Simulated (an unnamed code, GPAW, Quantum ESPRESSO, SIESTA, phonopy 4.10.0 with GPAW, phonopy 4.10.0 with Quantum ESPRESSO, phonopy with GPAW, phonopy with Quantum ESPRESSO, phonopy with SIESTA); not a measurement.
**CsSnH3 (Pm-3m): modes at Γ in several programs**

Wanted: relaxed cell and Γ modes of CsSnH3 (Pm-3m), from more than one program.

Program: Quantum ESPRESSO 7.5. Level of theory: DFT LDA, plane waves, GBRV ultrasoft pseudopotentials (first level). Results are calculated unless marked as measured.

Most raw output is cut from this account.

The structure was built from a prototype and need not be the compound's stable phase.

## Step 1: Starting point

The structure is cubic, space group Pm-3m (No. 221). Conventional cell: a = 4.802 Å, b = 4.802 Å, c = 4.802 Å, α = 90.00°, β = 90.00°, γ = 90.00°. Cs has 12 H at 3.40 Å nearest. Sn has 6 H at 2.40 Å nearest. Nearest to H lie 2 Sn at 2.40 Å and 4 Cs at 3.40 Å and 8 H at 3.40 Å. Farther neighbours are not listed.

Structure file:

```cif
data_structure
_symmetry_space_group_name_H-M 'P 1'
_symmetry_Int_Tables_number 1
_cell_length_a 4.8020
_cell_length_b 4.8020
_cell_length_c 4.8020
_cell_angle_alpha 90.000
_cell_angle_beta 90.000
_cell_angle_gamma 90.000
_cell_volume 110.73
loop_
_atom_site_label
_atom_site_type_symbol
_atom_site_fract_x
_atom_site_fract_y
_atom_site_fract_z
_atom_site_occupancy
Cs1 Cs 0.00000 0.00000 0.00000 1
Sn2 Sn 0.50000 0.50000 0.50000 1
H3 H 0.50000 0.50000 0.00000 1
H4 H 0.50000 0.00000 0.50000 1
H5 H 0.00000 0.50000 0.50000 1
```

## Step 2: A first look

A cheap run with smearing and empty bands tells whether the crystal has a gap, which sets the smearing width and the k meshes later on.

This step: DFT LDA, scalar-relativistic, plane waves, PAW; PAW set soft_1 (unnamed code).

Input file input.yaml:

```yaml
crystal:
  lattice:
    - [4.802, 0.0, 0.0]
    - [0.0, 4.802, 0.0]
    - [0.0, 0.0, 4.802]
  atoms:
    - { symbol: Cs, position: [0.0, 0.0, 0.0] }
    - { symbol: Sn, position: [0.5, 0.5, 0.5] }
    - { symbol: H, position: [0.5, 0.5, 0.0] }
    - { symbol: H, position: [0.5, 0.0, 0.5] }
    - { symbol: H, position: [0.0, 0.5, 0.5] }
kpoints:
  mp_grid: { grid: [4, 4, 4] }
hamiltonian:
  xc: lda
  pseudopotentials: { kind: paw, paw: { folder: soft_1 }, xc_functional: pbe }
scf:
  occupations: { method: gaussian, width: 0.1 }
output:
  forces: true
  stress: true
  eigenvalues: true
```

Command:

```sh
$ dft run input.yaml --threads 2 --pin off --max-ram 5120MiB --backend cpu --events-out ev --progress --plain --runs-dir out
```

Run time: 1.7 s. Hardware: 2 threads of Arm Neoverse N1, shared host; peak memory 0.31 GiB.

Numbers from this step:

```
pressure          : -4.993 GPa
volume per atom   : 22.15 Å³
gap on the k-mesh : 0 eV
```

No gap opens on this mesh, so smearing is kept; the start stands at -5.0 GPa.

## Step 3: Relaxing the cell, Quantum ESPRESSO LDA

A level has its own equilibrium cell, which is sought here; levels that aren't relaxed below take the first one's cell. Plane waves with GBRV ultrasoft potentials: the basis doesn't move with the atoms and converges with the cutoff.

This step: DFT LDA, plane waves, GBRV ultrasoft pseudopotentials (Quantum ESPRESSO 7.5).

Input file relax.py:

```python
import os
import numpy as np
from ase.io import read, write
from ase.calculators.espresso import Espresso, EspressoProfile
from ase.constraints import FixSymmetry
from ase.optimize import BFGS
from ase.filters import FrechetCellFilter

def calculator(label):
    return Espresso(profile=EspressoProfile(command='mpirun -n 2 pw.x -nk 2', pseudo_dir=os.path.abspath('pseudo')), directory=label,
                    pseudopotentials={'Cs': 'Cs.upf', 'Sn': 'Sn.upf', 'H': 'H.upf'}, kpts=(8, 8, 8),
                    input_data=dict(ecutwfc=54.0, ecutrho=324.0, occupations='smearing', smearing='fd', degauss=0.00735, conv_thr=1e-10,
                                    mixing_beta=0.7, electron_maxstep=200, tprnfor=True, tstress=True))

atoms = read('POSCAR')
atoms.set_constraint(FixSymmetry(atoms, symprec=1e-3))
atoms.calc = calculator('relax')
opt = BFGS(FrechetCellFilter(atoms), trajectory='relax.traj')
if not opt.run(fmax=0.002, steps=80):
    raise RuntimeError('relaxation not converged')
print('cell', atoms.cell.cellpar().round(4), 'volume per atom', round(atoms.get_volume() / len(atoms), 4))
```

Input file POSCAR:

```
Cs Sn H 
 1.0000000000000000
     4.8019999999999996    0.0000000000000000    0.0000000000000000
     0.0000000000000000    4.8019999999999996    0.0000000000000000
     0.0000000000000000    0.0000000000000000    4.8019999999999996
 Cs  Sn  H  
   1   1   3
Direct
  0.0000000000000000  0.0000000000000000  0.0000000000000000
  0.5000000000000000  0.5000000000000000  0.5000000000000000
  0.5000000000000000  0.5000000000000000  0.0000000000000000
  0.5000000000000000  0.0000000000000000  0.5000000000000000
  0.0000000000000000  0.5000000000000000  0.5000000000000000
```

Command:

```sh
$ python relax.py
```

Step by step:

```csv
step,energy less that of the first step (eV),volume (Å³)
1,0.0000,110.73
2,-0.0269,109.96
3,-0.4124,97.52
4,-0.6307,86.49
5,-0.6522,78.92
6,-0.6591,80.32
7,-0.6589,80.25
```

```csv
"conventional cell, symmetrised",before,after,change
a (Å),4.802,4.313,-10.2 %
b (Å),4.802,4.313,-10.2 %
c (Å),4.802,4.313,-10.2 %
volume (Å³/atom),22.15,16.05,-27.5 %
```

Final coordinates:

```cif
data_structure
_symmetry_space_group_name_H-M 'P 1'
_symmetry_Int_Tables_number 1
_cell_length_a 4.3133
_cell_length_b 4.3133
_cell_length_c 4.3133
_cell_angle_alpha 90.000
_cell_angle_beta 90.000
_cell_angle_gamma 90.000
_cell_volume 80.25
loop_
_atom_site_label
_atom_site_type_symbol
_atom_site_fract_x
_atom_site_fract_y
_atom_site_fract_z
_atom_site_occupancy
Cs1 Cs 0.00000 0.00000 0.00000 1
Sn2 Sn 0.50000 0.50000 0.50000 1
H3 H 0.50000 0.50000 0.00000 1
H4 H 0.50000 0.00000 0.50000 1
H5 H 0.00000 0.50000 0.50000 1
```

Numbers from this step:

```
volume per atom : 16.05 Å³
```

The cutoff is raised for this step, since the stress converges more slowly than the forces and a low one would shrink the cell.

## Step 4: Forces on displaced atoms, Quantum ESPRESSO LDA (own cell)

At the zone centre all cells move alike, so single atoms of the unit cell are moved, by 0.02 Å along the few directions that symmetry leaves unlike.

Input file forces.py:

```python
import os
import numpy as np
from ase.io import read, write
from ase.calculators.espresso import Espresso, EspressoProfile
from glob import glob

def calculator(label):
    return Espresso(profile=EspressoProfile(command='mpirun -n 2 pw.x -nk 2', pseudo_dir=os.path.abspath('pseudo')), directory=label,
                    pseudopotentials={'Cs': 'Cs.upf', 'Sn': 'Sn.upf', 'H': 'H.upf'}, kpts=(8, 8, 8),
                    input_data=dict(ecutwfc=40.0, ecutrho=240.0, occupations='smearing', smearing='fd', degauss=0.00735, conv_thr=1e-10,
                                    mixing_beta=0.7, electron_maxstep=200, tprnfor=True, tstress=False))

forces = []
for name in sorted(glob('POSCAR-*')):
    atoms = read(name, format='vasp')
    atoms.calc = calculator(name.replace('POSCAR', 'disp'))
    forces.append(atoms.get_forces())
    print(name, 'energy', round(atoms.get_potential_energy(), 6), 'eV  largest force', round(float(abs(forces[-1]).max()), 5), 'eV/A', flush=True)
np.save('forces.npy', np.array(forces))
```

Input file POSCAR:

```
Cs Sn H 
 1.0000000000000000
     4.3133444999999986    0.0000000000000000    0.0000000000000000
     0.0000000000000000    4.3133444999999986    0.0000000000000000
     0.0000000000000000    0.0000000000000000    4.3133444999999986
 Cs  Sn  H  
   1   1   3
Direct
  0.0000000000000000  0.0000000000000000  0.0000000000000000
  0.5000000000000000  0.5000000000000000  0.5000000000000000
  0.5000000000000000  0.5000000000000000  0.0000000000000000
  0.5000000000000000  0.0000000000000000  0.5000000000000000
  0.0000000000000000  0.5000000000000000  0.5000000000000000
```

Input file displace.py:

```python
import phonopy
from phonopy.interface.calculator import read_crystal_structure, write_supercells_with_displacements

cell, info = read_crystal_structure('POSCAR', interface_mode='vasp')
ph = phonopy.Phonopy(cell, supercell_matrix=[1, 1, 1], primitive_matrix='P')
ph.generate_displacements(distance=0.02)
write_supercells_with_displacements('vasp', ph.supercell, ph.supercells_with_displacements)
ph.save('phonopy_disp.yaml')
print(len(ph.supercells_with_displacements), 'displaced supercells of', len(ph.supercell), 'atoms')
```

Command:

```sh
$ python displace.py
$ python forces.py
```

The largest force components lie between 0.048 and 0.084 eV/Å. The forces are taken at 40 Ry, well under the cutoff of the relaxation, so they carry a larger basis error.

## Step 5: Force constants by phonopy, Quantum ESPRESSO LDA (own cell)

Forces over shifts give the constants, symmetry fills in the rest, and the drift of the forces is removed so that the acoustic modes vanish at Γ.

Input file phonons.py:

```python
import numpy as np
import phonopy

ph = phonopy.load('phonopy_disp.yaml', produce_fc=False, is_nac=False)
f = np.load('forces.npy')
ph.forces = f - f.mean(axis=1, keepdims=True)
ph.produce_force_constants()
ph.symmetrize_force_constants()
ph.run_qpoints([[0, 0, 0]])
print('THz', np.round(ph.qpoints.frequencies[0], 3))
ph.set_irreps([0, 0, 0], degeneracy_tolerance=0.05)
ph.show_irreps()
```

Command:

```sh
$ python phonons.py
```

Worked out from the results:

* highest optical zone-centre mode (no LO-TO term): 642.5 cm⁻¹
* lowest optical zone-centre mode: -1273 cm⁻¹

No LO-TO term; unit eigenvectors of the mass-weighted matrix. Modes at Γ, with each element's share of the kinetic energy (negative means imaginary):

```csv
mode,frequency (cm⁻¹),Cs %,Sn %,H %
1,-1273.0,0,0,100
2,-1273.0,0,0,100
3,-1273.0,0,0,100
4,0.0,52,47,1
5,0.0,52,47,1
6,0.0,52,47,1
7,94.1,48,52,0
8,94.1,48,52,0
9,94.1,48,52,0
10,642.0,0,0,100
11,642.0,0,0,100
12,642.0,0,0,100
13,642.5,0,1,99
14,642.5,0,1,99
15,642.5,0,1,99
```

Displacements in mode 1 (-1273.0 cm⁻¹), the largest set to 1:
```
Cs1  0.00  0.00  0.00
Sn2  0.00  0.00 -0.01
H3   0.00  0.00  1.00
H4   0.00 -0.03 -0.03
H5   0.00  0.00 -0.03
```

Displacements in mode 7 (94.1 cm⁻¹), the largest set to 1:
```
Cs1  0.00 -0.02 -0.90
Sn2  0.00  0.02  1.00
H3   0.00  0.01  0.51
H4   0.00  0.01  0.46
H5   0.00  0.01  0.46
```

The lowest optical mode at Γ is imaginary, 1273i cm⁻¹.

## Step 6: Relaxing the cell, GPAW LDA

A level has its own equilibrium cell, which is sought here; levels that aren't relaxed below take the first one's cell. Plane waves don't move with the atoms and converge with the cutoff; the PAW setups add fixed atomic parts.

This step: DFT LDA, scalar-relativistic, plane waves, GPAW PAW setups (GPAW 26.7.0).

Input file relax.py:

```python
import os
import numpy as np
from ase.io import read, write
from gpaw import GPAW, PW, FermiDirac
from ase.constraints import FixSymmetry
from ase.optimize import BFGS
from ase.filters import FrechetCellFilter

def calculator(label):
    return GPAW(mode=PW(850), xc='LDA', kpts={'size': (8, 8, 8), 'gamma': True}, occupations=FermiDirac(0.1),
                convergence={'forces': 1e-4, 'density': 1e-7}, maxiter=200, txt=label + '.txt')

atoms = read('POSCAR')
atoms.set_constraint(FixSymmetry(atoms, symprec=1e-3))
atoms.calc = calculator('relax')
opt = BFGS(FrechetCellFilter(atoms), trajectory='relax.traj')
if not opt.run(fmax=0.002, steps=80):
    raise RuntimeError('relaxation not converged')
print('cell', atoms.cell.cellpar().round(4), 'volume per atom', round(atoms.get_volume() / len(atoms), 4))
```

POSCAR is that of step 4.

Command:

```sh
$ mpirun -n 2 gpaw python relax.py
```

Relaxation path:

```csv
step,energy less that of the first step (eV),volume (Å³)
1,0.0000,80.25
2,-0.0002,80.29
3,-0.0029,81.68
```

```csv
"conventional cell, symmetrised",before,after,change
a (Å),4.313,4.339,+0.6 %
b (Å),4.313,4.339,+0.6 %
c (Å),4.313,4.339,+0.6 %
volume (Å³/atom),16.05,16.34,+1.8 %
```

The relaxed structure:

```cif
data_structure
_symmetry_space_group_name_H-M 'P 1'
_symmetry_Int_Tables_number 1
_cell_length_a 4.3387
_cell_length_b 4.3387
_cell_length_c 4.3387
_cell_angle_alpha 90.000
_cell_angle_beta 90.000
_cell_angle_gamma 90.000
_cell_volume 81.68
loop_
_atom_site_label
_atom_site_type_symbol
_atom_site_fract_x
_atom_site_fract_y
_atom_site_fract_z
_atom_site_occupancy
Cs1 Cs 0.00000 0.00000 0.00000 1
Sn2 Sn 0.50000 0.50000 0.50000 1
H3 H 0.50000 0.50000 0.00000 1
H4 H 0.50000 0.00000 0.50000 1
H5 H 0.00000 0.50000 0.50000 1
```

Numbers from this step:

```
volume per atom : 16.34 Å³
```

Its volume is 1.8 % above that of the first level. The cutoff is raised for this step, since the stress converges more slowly than the forces and a low one would shrink the cell.

## Step 7: Displaced cells, GPAW LDA (own cell)

Input file forces.py:

```python
import os
import numpy as np
from ase.io import read, write
from gpaw import GPAW, PW, FermiDirac
from glob import glob
from ase.parallel import parprint, world

def calculator(label):
    return GPAW(mode=PW(650), xc='LDA', kpts={'size': (8, 8, 8), 'gamma': True}, occupations=FermiDirac(0.1),
                convergence={'forces': 1e-4, 'density': 1e-7}, maxiter=200, txt=label + '.txt')

forces = []
for name in sorted(glob('POSCAR-*')):
    atoms = read(name, format='vasp')
    atoms.calc = calculator(name.replace('POSCAR', 'disp'))
    forces.append(atoms.get_forces())
    parprint(name, 'energy', round(atoms.get_potential_energy(), 6), 'eV  largest force', round(float(abs(forces[-1]).max()), 5), 'eV/A', flush=True)
if world.rank == 0:
    np.save('forces.npy', np.array(forces))
```

Input file POSCAR:

```
Cs Sn H 
 1.0000000000000000
     4.3387367999999995    0.0000000000000000    0.0000000000000000
     0.0000000000000000    4.3387367999999995    0.0000000000000000
     0.0000000000000000    0.0000000000000000    4.3387367999999995
 Cs  Sn  H  
   1   1   3
Direct
  0.0000000000000000  0.0000000000000000  0.0000000000000000
  0.5000000000000000  0.5000000000000000  0.5000000000000000
  0.5000000000000000  0.5000000000000000  0.0000000000000000
  0.5000000000000000  0.0000000000000000  0.5000000000000000
  0.0000000000000000  0.5000000000000000  0.5000000000000000
```

displace.py is that of step 4.

Command:

```sh
$ python displace.py
$ mpirun -n 2 gpaw python forces.py
```

Worked out from the results:

* net force left over, by displaced cell: 0, 0, 0 eV/Å

The largest force components lie between 0.046 and 0.086 eV/Å. The forces are taken at 650 eV, well under the cutoff of the relaxation, so they carry a larger basis error.

## Step 8: Force constants by phonopy, GPAW LDA (own cell)

phonons.py is that of step 5.

Command:

```sh
$ python phonons.py
```

Worked out from the results:

| Property | Result |
| --- | --- |
| lowest optical zone-centre mode | -1282 cm⁻¹ |

No LO-TO term; unit eigenvectors of the mass-weighted matrix. The modes at Γ (shares of kinetic energy by element, %) (negative means imaginary):

```csv
mode,frequency (cm⁻¹),symmetry,Cs %,Sn %,H %
1,-1281.9,T1u,0,0,100
2,-1281.9,T1u,0,0,100
3,-1281.9,T1u,0,0,100
4,0.0,T1u,52,47,1
5,0.0,T1u,52,47,1
6,0.0,T1u,52,47,1
7,92.2,T1u,48,52,0
8,92.2,T1u,48,52,0
9,92.2,T1u,48,52,0
10,639.5,T2u,0,0,100
11,639.5,T2u,0,0,100
12,639.5,T2u,0,0,100
13,642.5,T1u,0,1,99
14,642.5,T1u,0,1,99
15,642.5,T1u,0,1,99
```

The highest optical mode goes from 642.5 cm⁻¹ in the first level to 642.5 cm⁻¹, in a cell 1.8 % larger.

## Step 9: The two compared: Quantum ESPRESSO LDA GBRV ultrasoft 40 (own cell) and GPAW LDA 650 (own cell)

Modes are matched by rank at each shared wavevector, so modes of unlike symmetry can be paired where their order differs.

Worked out from the results:

* root-mean-square difference: 4.73 cm⁻¹
* largest difference: 8.92 cm⁻¹

Mode numbers are those of the first run; the acoustic modes at Γ are left out. Frequencies side by side, by row:

```csv
q (reciprocal lattice),mode,Quantum ESPRESSO LDA GBRV ultrasoft 40 (own cell) (cm⁻¹),GPAW LDA 650 (own cell) (cm⁻¹)
0 0 0,1,-1273,-1282
0 0 0,2,-1273,-1282
0 0 0,3,-1273,-1282
0 0 0,7,94.1,92.24
0 0 0,8,94.1,92.24
0 0 0,9,94.1,92.24
0 0 0,10,642,639.5
0 0 0,11,642,639.5
0 0 0,12,642,639.5
0 0 0,13,642.5,642.5
0 0 0,14,642.5,642.5
0 0 0,15,642.5,642.5
```

The largest difference on the solved modes is 8.9 cm⁻¹, 0.70 % of the first level's largest frequency in size, between 1273i and 1282i cm⁻¹ as paired by rank.

[end of part 1 of 2]

[Host names and launcher messages were left out of these logs when they were recorded.]

[Logs are printed without paths, hosts, clocks, repeated set-up lines and the standing remarks that a program may print on its own settings, such as how far it seeks lower states.]

[Hosts, paths, dates, database ids (printed as entryN), source tags and the programs' standing remarks are cut or masked in the printed files.]
